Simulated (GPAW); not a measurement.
# RuBr2 (1T monolayer): G0W0 on several meshes in GPAW

How does the mesh move the gap of RuBr2 (1T monolayer)?

Program: GPAW 26.7.0. Level of theory: LDA and many-body steps on it, plane waves. Results are calculated unless marked as measured.

**1. The starting structure**

The cell holds 3 atoms: 1 Ru and 2 Br. Its edges and angles: a = 3.688 Å, b = 3.688 Å, c = 14.200 Å, α = 90.0°, β = 90.0°, γ = 120.0°. Vacuum lies along c.

Coordinates:

```xyz
3
Lattice="3.6879 0.0000 0.0000 -1.8440 3.1938 0.0000 0.0000 0.0000 14.2000" Properties=species:S:1:pos:R:3
Ru    0.0000    0.0000    7.1000
Br    0.0000    2.1292    8.3819
Br    1.8440    1.0646    5.8181
```

The structure was relaxed with LDA. The runs that relaxed it are not among those shown.

**2. Empty states on the mesh, 9×9×1 mesh, 281 bands**

This step: GPAW 26.7.0; DFT, LDA, plane waves, PAW.

The sums over transitions need many empty states on a uniform mesh; this step solves for them.

File run.py:

```python
import json
import numpy as np
from gpaw.mpi import world
from gpaw import GPAW

calc = GPAW('gs.gpw').fixed_density(kpts={'size': (9, 9, 1), 'gamma': True},
    parallel={'domain': 1, 'band': 1},
    txt='nscf.txt')
calc.diagonalize_full_hamiltonian(nbands=281)
calc.write('full.gpw', mode='all')
res = {}
kpts = calc.get_ibz_k_points()
res['kpts'] = kpts
res['eigenvalues'] = [calc.get_eigenvalues(kpt=k) for k in range(len(kpts))]
res['n_electrons'] = calc.get_number_of_electrons()

if world.rank == 0:
    with open('result.json', 'w') as f:
        json.dump(res, f, default=lambda x: x.tolist())
```

Launch:

```bash
mpirun -n 8 gpaw python run.py
```

Numbers of over 12 decimals in the logs are rounded to 6 here.

The log of the run:

```text
Diagonalizing LCAO Hamiltonian
Converting LCAO to pw mode
convergence criteria:
- Maximum integral of absolute [eigenst]ate change: 4e-08 eV^2 / valence electron
maximum number of iterations: 100

SCF iterations
|iter     |     time |      energy | eigst |  dens |
|iter:   1|  |             | +0.71 |       |
|iter:   2|  |             | -0.50 |       |
|iter:   3|  |             | -1.03 |       |
[...]
|iter:  11|  |             | -6.70 |       |
|iter:  12|  |             | -7.15 |       |
|iter:  13|  |             | -7.53c|       |
SCF steps: 13
  __  _  _
 | _ |_)|_||  |
 |__||  | ||/\| - 26.7.0

Input parameters:
  mode=PW(ecut=450.000000),
  convergence={'density': 1e-06, 'bands': -3},
  gpts=array([20, 20, 70]),
  kpts=MonkhorstPack(size=(9, 9, 1), gamma=True),
  maxiter=100,
  nbands=22,
  occupations=Occupations(name='fermi-dirac', width=0.001, fixmagmom=False),
  parallel={'domain': 1, 'band': 1},
  xc=XC(name='LDA')
Matrix size: 3637x3637
# Writing to full.gpw (mode='all')
  [... matrices ...]

timing:  # [seconds]
  Total: 120.593  # ━━━━━━━━━━━━━━━━━━━━━━━━━━━━━━━━━━━━━━━━━━━━━━━━━━━━━━━━━
```

The job ended after 2.1 min (8 MPI ranks of Arm Neoverse V2, shared host; peak memory 7.9 GiB; 15 min of CPU time).

Numbers from this step:

```yaml
gap: 1.024 eV
k_of_the_valence_top: 0.2222, 0, 0
k_of_the_conduction_bottom: 0.2222, 0, 0
least_direct_gap: 1.024 eV
k_points_computed: 12
lowest_point_of_the_top_converged_band_above_the_valence_top: 76.5581 eV
```

On this mesh the gap is 1.024 eV.

**3. 9×9×1**

Now the one-shot GW correction: screening in the RPA, then the self-energy of the levels asked for.

This step: G0W0 on LDA, plane waves, PAW.

File run.py:

```python
import json
import numpy as np
from gpaw.mpi import world
from gpaw.response.g0w0 import G0W0

gw = G0W0('full.gpw',
    filename='gw',
    kpts=[0, 3],
    bands=(13, 17),
    ecut=48,
    nbands=126,
    truncation='2D',
    integrate_gamma='sphere',
    q0_correction=True,
    frequencies={'type': 'nonlinear', 'domega0': 0.15, 'omega2': 15.0},
    eta=0.1,
    nblocksmax=True)
gw.calculate()
res = {mode: {k: v for k, v in r.items() if k != 'sigma_eskwn'}
       for mode, r in gw.all_results.items()}

if world.rank == 0:
    with open('result.json', 'w') as f:
        json.dump(res, f, default=lambda x: x.tolist())
```

Launch:

```bash
mpirun -n 8 gpaw python run.py
```

The log of the run:

```text
Using integrator: PointIntegrator
NonLinearFrequencyDescriptor(from 0.000 to 118.739 eV, 186 points)
Nonperiodic BCs:  [False False  True]
Using integrator: PointIntegrator
NonLinearFrequencyDescriptor(from 0.000 to 118.739 eV, 186 points)
Nonperiodic BCs:  [False False  True]
Applying analytical 2D correction to W:
    Evaluating Gamma point contribution to W on a 17x17x1 grid
  ___  _ _ _
 |   || | | |
 | | || | | |
 |__ ||_____|
 |___|

BZ k-points: Symmetries present (total): 12

  [... matrices ...]
81 k-points: 9 x 9 x 1 Monkhorst-Pack grid
12 k-points in the irreducible part of the Brillouin zone
       k-points in crystal coordinates                weights
   0:     0.00000000    0.00000000    0.00000000          1/81
   1:     0.11111111    0.00000000    0.00000000          6/81
   2:     0.22222222   -0.11111111    0.00000000          6/81
   3:     0.22222222    0.00000000    0.00000000          6/81
   4:     0.33333333   -0.11111111    0.00000000         12/81
   5:     0.33333333    0.00000000    0.00000000          6/81
   6:     0.33333333    0.33333333    0.00000000          2/81
   7:     0.44444444   -0.22222222    0.00000000          6/81
   8:     0.44444444   -0.11111111    0.00000000         12/81
   9:     0.44444444    0.00000000    0.00000000          6/81
          ...
  11:     0.44444444    0.44444444    0.00000000          6/81

Distributing spins, k-points and bands (1 x 2 x 4) over 1 process
Number of blocks: 8

Quasi particle states:
k-points (IBZ indices): [0, 3]
Band range: (13, 17)
  [... matrices ...]
Computational parameters:
Plane wave cut-off: 48 eV
Number of bands: 126
Coulomb cutoff: 2D
Broadening: 0.1 eV

fxc modes: GW
Kernel: RPA
Using full-frequency real axis integration
Summing all q:

Calculating screened Coulomb potential
2D Coulomb truncation
NonLinearFrequencyDescriptor(from 0.000 to 118.739 eV, 186 points)
Removing empty qpoint cache files...

Calculating chi0 body with:
    Ground state adapter containing:
    Number of spins: 1
    Number of kpoints: 81
    Number of irreducible kpoints: 12
    Number of completely occupied states: 15
    Number of partially occupied states: 15
    Occupied states memory: 6.40869140625 M / cpu

    Linear response parametrization:
    q_c: [0.0, 0.0, 0.0]
    Number of frequency points: 186
    Planewave cutoff: 48.0
    Number of bands: 126
    Number of planewaves: 125
    Broadening (eta): 0.1
    comm.size: 8
    kncomm.size: 1
    blockcomm.size: 8

    Memory estimate of potentially large arrays:
        chi0_wGG: 5.543232 M / cpu
Integrating chi0 body.

Symmetries of q_c:
    Direct symmetries (Uq -> q): 12
    Indirect symmetries (TUq -> q): 0
In total 12 allowed symmetries.

  [... matrices ...]
12 groups of equivalent kpoints. 85.185185% reduction.

Integral kind: spectral function
Integrating chi0 head and wings.

Symmetries of q_c:
    Direct symmetries (Uq -> q): 12
    Indirect symmetries (TUq -> q): 0
In total 12 allowed symmetries.

  [... matrices ...]
12 groups of equivalent kpoints. 85.185185% reduction.

Integral kind: spectral function wings

Calculating chi0 body with:
    Ground state adapter containing:
    Number of spins: 1
    Number of kpoints: 81
    Number of irreducible kpoints: 12
    Number of completely occupied states: 15
    Number of partially occupied states: 15
[... the further q-points ...]

Results:
f:      Occupation numbers
eps:     KS-eigenvalues [eV]
vxc:     KS vxc [eV]
exx:     Exact exchange [eV]
sigma:   Self-energies [eV]
dsigma:  Self-energy derivatives
Z:       Renormalization factors
qp:      QP-energies [eV]

k-point 0 (0): (0.000, 0.000, 0.000)                GW
band       f     eps     vxc     exx   sigma  dsigma       Z      qp
                                                                   GW
  13   1.000  -1.880 -22.181 -25.775   4.338  -0.670   0.599  -1.435
  14   1.000  -0.766 -21.840 -25.463   4.069  -0.505   0.664  -0.470
  15   0.000   1.522 -22.706 -17.470  -2.882  -0.542   0.649   3.048
  16   0.000   1.522 -22.706 -17.471  -2.881  -0.542   0.649   3.048

k-point 1 (3): (0.222, 0.000, 0.000)                GW
band       f     eps     vxc     exx   sigma  dsigma       Z      qp
                                                                   GW
  13   1.000  -1.095 -22.667 -26.304   4.204  -0.512   0.661  -0.721
  14   1.000  -0.526 -22.796 -26.376   4.087  -0.471   0.680  -0.181
  15   0.000   0.497 -20.920 -15.810  -2.802  -0.400   0.714   2.145
  16   0.000   1.198 -22.395 -16.880  -3.097  -0.484   0.674   2.827
```

Wall time 1.8 min (8 MPI ranks); peak memory 3.4 GiB; 13 min of CPU time.

Numbers from this step:

```
G0W0 gap on the points computed              : 2.326 eV
least direct G0W0 gap on the computed points : 2.326 eV
Z at the valence top                         : 0.6799
Z at the conduction bottom                   : 0.7143
starting gap on the mesh                     : 1.024 eV
k of the valence top                         : 0.2222, 0, 0
k of the conduction bottom                   : 0.2222, 0, 0
```

The gap on the mesh goes from 1.02 eV to 2.33 eV, a correction of +1.30 eV.

**4. Empty states on the mesh, 6×6×1 mesh, 136 bands**

This step: DFT, LDA, plane waves, PAW.

File run.py:

```python
import json
import numpy as np
from gpaw.mpi import world
from gpaw import GPAW

calc = GPAW('gs.gpw').fixed_density(kpts={'size': (6, 6, 1), 'gamma': True},
    nbands=158,
    convergence={'bands': 136},
    txt='nscf.txt')
calc.write('full.gpw', mode='all')
res = {}
kpts = calc.get_ibz_k_points()
res['kpts'] = kpts
res['eigenvalues'] = [calc.get_eigenvalues(kpt=k) for k in range(len(kpts))]
res['n_electrons'] = calc.get_number_of_electrons()

if world.rank == 0:
    with open('result.json', 'w') as f:
        json.dump(res, f, default=lambda x: x.tolist())
```

Launch:

```bash
mpirun -n 8 gpaw python run.py
```

The log of the run:

```text
Diagonalizing LCAO Hamiltonian
Converting LCAO to pw mode
convergence criteria:
- Maximum integral of absolute [eigenst]ate change: 4e-08 eV^2 / valence electron
maximum number of iterations: 100

SCF iterations
|iter     |     time |      energy | eigst |  dens |
|iter:   1|  |             | +4.03 |       |
|iter:   2|  |             | +2.80 |       |
|iter:   3|  |             | +1.69 |       |
[...]
|iter:  13|  |             | -6.32 |       |
|iter:  14|  |             | -6.98 |       |
|iter:  15|  |             | -7.68c|       |
SCF steps: 15
  __  _  _
 | _ |_)|_||  |
 |__||  | ||/\| - 26.7.0

Input parameters:
  mode=PW(ecut=450.000000),
  convergence={'bands': 136},
  gpts=array([20, 20, 70]),
  kpts=MonkhorstPack(size=(6, 6, 1), gamma=True),
  maxiter=100,
  nbands=158,
  occupations=Occupations(name='fermi-dirac', width=0.001, fixmagmom=False),
  parallel={},
  xc=XC(name='LDA')
# Writing to full.gpw (mode='all')
  [... matrices ...]

timing:  # [seconds]
  Total: 0.090  # ━━━━━━━━━━━━━━━━━━━━━━━━━━━━━━━━━━━━━━━━━━━━━━━━━━━━━━━━━━━
```

It took 21 s on 8 MPI ranks; peak memory 1.5 GiB; 2.5 min of CPU time.

This step gave:

- gap: 1.209 eV
- k of the valence top: 0.1667, 0, 0
- k of the conduction bottom: 0.1667, 0, 0
- least direct gap: 1.209 eV
- k points computed: 7
- lowest point of the top converged band, above the valence top: 44.98 eV

On this mesh the gap is 1.209 eV.

**5. 6×6×1**

This step: G0W0 on LDA, plane waves, PAW.

File run.py:

```python
import json
import numpy as np
from gpaw.mpi import world
from gpaw.response.g0w0 import G0W0

gw = G0W0('full.gpw',
    filename='gw',
    kpts=[0, 1],
    bands=(13, 17),
    ecut=48,
    nbands=126,
    truncation='2D',
    integrate_gamma='sphere',
    q0_correction=True,
    frequencies={'type': 'nonlinear', 'domega0': 0.15, 'omega2': 15.0},
    eta=0.1,
    nblocksmax=True)
gw.calculate()
res = {mode: {k: v for k, v in r.items() if k != 'sigma_eskwn'}
       for mode, r in gw.all_results.items()}

if world.rank == 0:
    with open('result.json', 'w') as f:
        json.dump(res, f, default=lambda x: x.tolist())
```

Launch:

```bash
mpirun -n 8 gpaw python run.py
```

The log of the run:

```text
Using integrator: PointIntegrator
NonLinearFrequencyDescriptor(from 0.000 to 118.739 eV, 186 points)
Nonperiodic BCs:  [False False  True]
Using integrator: PointIntegrator
NonLinearFrequencyDescriptor(from 0.000 to 118.739 eV, 186 points)
Nonperiodic BCs:  [False False  True]
Applying analytical 2D correction to W:
    Evaluating Gamma point contribution to W on a 25x25x1 grid
  ___  _ _ _
 |   || | | |
 | | || | | |
 |__ ||_____|
 |___|

BZ k-points: Symmetries present (total): 12

  [... matrices ...]
36 k-points: 6 x 6 x 1 Monkhorst-Pack grid + [1/12,1/12,0.000000]
7 k-points in the irreducible part of the Brillouin zone
       k-points in crystal coordinates                weights
   0:     0.00000000    0.00000000    0.00000000          1/36
   1:     0.16666667    0.00000000    0.00000000          6/36
   2:     0.33333333   -0.16666667    0.00000000          6/36
   3:     0.33333333    0.00000000    0.00000000          6/36
   4:     0.33333333    0.33333333    0.00000000          2/36
   5:     0.50000000    0.33333333    0.00000000         12/36
   6:     0.50000000    0.50000000    0.00000000          3/36

Distributing spins, k-points and bands (1 x 2 x 4) over 1 process
Number of blocks: 8

Quasi particle states:
k-points (IBZ indices): [0, 1]
Band range: (13, 17)
  [... matrices ...]
Computational parameters:
Plane wave cut-off: 48 eV
Number of bands: 126
Coulomb cutoff: 2D
Broadening: 0.1 eV

fxc modes: GW
Kernel: RPA
Using full-frequency real axis integration
Summing all q:

Calculating screened Coulomb potential
2D Coulomb truncation
NonLinearFrequencyDescriptor(from 0.000 to 118.739 eV, 186 points)
Removing empty qpoint cache files...

Calculating chi0 body with:
    Ground state adapter containing:
    Number of spins: 1
    Number of kpoints: 36
[...]
q_c: [1.3877787807814457e-17, 1.3877787807814457e-17, 0.0]
    Number of frequency points: 186
    Planewave cutoff: 48.0
    Number of bands: 126
    Number of planewaves: 125
    Broadening (eta): 0.1
    comm.size: 8
    kncomm.size: 1
    blockcomm.size: 8

    Memory estimate of potentially large arrays:
        chi0_wGG: 5.543232 M / cpu
Integrating chi0 body.

Symmetries of q_c:
    Direct symmetries (Uq -> q): 12
    Indirect symmetries (TUq -> q): 0
In total 12 allowed symmetries.

  [... matrices ...]
7 groups of equivalent kpoints. 80.555556% reduction.

Integral kind: spectral function
Integrating chi0 head and wings.

Symmetries of q_c:
    Direct symmetries (Uq -> q): 12
    Indirect symmetries (TUq -> q): 0
In total 12 allowed symmetries.

  [... matrices ...]
7 groups of equivalent kpoints. 80.555556% reduction.

Integral kind: spectral function wings

Calculating chi0 body with:
    Ground state adapter containing:
    Number of spins: 1
    Number of kpoints: 36
    Number of irreducible kpoints: 7
    Number of completely occupied states: 15
    Number of partially occupied states: 15
[... the further q-points ...]

Results:
f:      Occupation numbers
eps:     KS-eigenvalues [eV]
vxc:     KS vxc [eV]
exx:     Exact exchange [eV]
sigma:   Self-energies [eV]
dsigma:  Self-energy derivatives
Z:       Renormalization factors
qp:      QP-energies [eV]

k-point 0 (0): (0.000, 0.000, 0.000)                GW
band       f     eps     vxc     exx   sigma  dsigma       Z      qp
                                                                   GW
  13   1.000  -1.880 -22.181 -25.776   4.274  -0.659   0.603  -1.471
  14   1.000  -0.766 -21.840 -25.469   4.005  -0.497   0.668  -0.515
  15   0.000   1.522 -22.706 -17.465  -2.814  -0.527   0.655   3.111
[...]
k-point 1 (1): (0.167, 0.000, 0.000)                GW
band       f     eps     vxc     exx   sigma  dsigma       Z      qp
                                                                   GW
[...]
15   0.000   0.652 -20.897 -15.904  -2.669  -0.408   0.710   2.302
  16   0.000   1.270 -22.415 -17.023  -2.941  -0.489   0.672   2.917
```

Wall time 32 s (8 MPI ranks); peak memory 2.5 GiB; 3.8 min of CPU time.

Numbers from this step:

```yaml
g0w0_gap_on_the_points_computed: 2.578 eV
least_direct_g0w0_gap_on_the_computed_points: 2.578 eV
z_at_the_valence_top: 0.6840
z_at_the_conduction_bottom: 0.7102
starting_gap_on_the_mesh: 1.209 eV
k_of_the_valence_top: 0.1667, 0, 0
k_of_the_conduction_bottom: 0.1667, 0, 0
```

Against G0W0 in GPAW (9×9×1 mesh, 126 bands, screening to 48 eV, full frequency, Hilbert transform), the gap moves by +0.251 eV.

**6. Side by side**

Times are wall times on 8 MPI ranks of Arm Neoverse V2, shared host, good to a factor of about two.

```csv
run,mesh,bands,screening cutoff (eV),DFT gap (eV),gap on the mesh (eV),direct (eV),time
9×9×1,9×9×1,126,48,1.024,2.326,2.326,1.8 min
6×6×1,6×6×1,126,48,1.209,2.578,2.578,32 s
```

**7. What came out**

```yaml
9x9x1: 2.326 eV
6x6x1: 2.578 eV
known_limits: not at the basis limit; no spin polarisation; d states lean on the start; no spin-orbit coupling
```

What this shows: 6×6×1: +0.251 eV against 9×9×1, +0.186 eV of it in the start. Bands and cutoff are finite, so the gap is not at the basis limit. The miss can reach some tenths of an eV and take either sign; the mesh is an error of its own. These stock PAW sets were not made for GW; the filled d or f shell of Br lies in the frozen core, which bears on start and correction. In the G0W0 runs levels were corrected at 2 k points alone, so a gap called «on the mesh» is the least over those, and an edge elsewhere would be missed. The runs have no spin polarisation. For a closed low-spin shell that is the natural state; where a d or f shell is open it is a constraint, and the gap is then not the crystal's own. With d states at the gap, one-shot GW leans hard on its start. The many-body steps are scalar-relativistic: spin-orbit coupling is not in them.

[Paths, hosts, dates, memory and timing lines, banners, echoed tables and standing remarks are left out of the program output.]

[Logs are printed without paths, hosts, clocks, repeated set-up lines and the standing remarks that a program may print on its own settings, such as how far it seeks lower states.]

[Runs of the session that timed out or met a known fault of the program may be left out.]

[Hosts, paths, dates, database ids (printed as entryN), source tags and the programs' standing remarks are cut or masked in the printed files.]
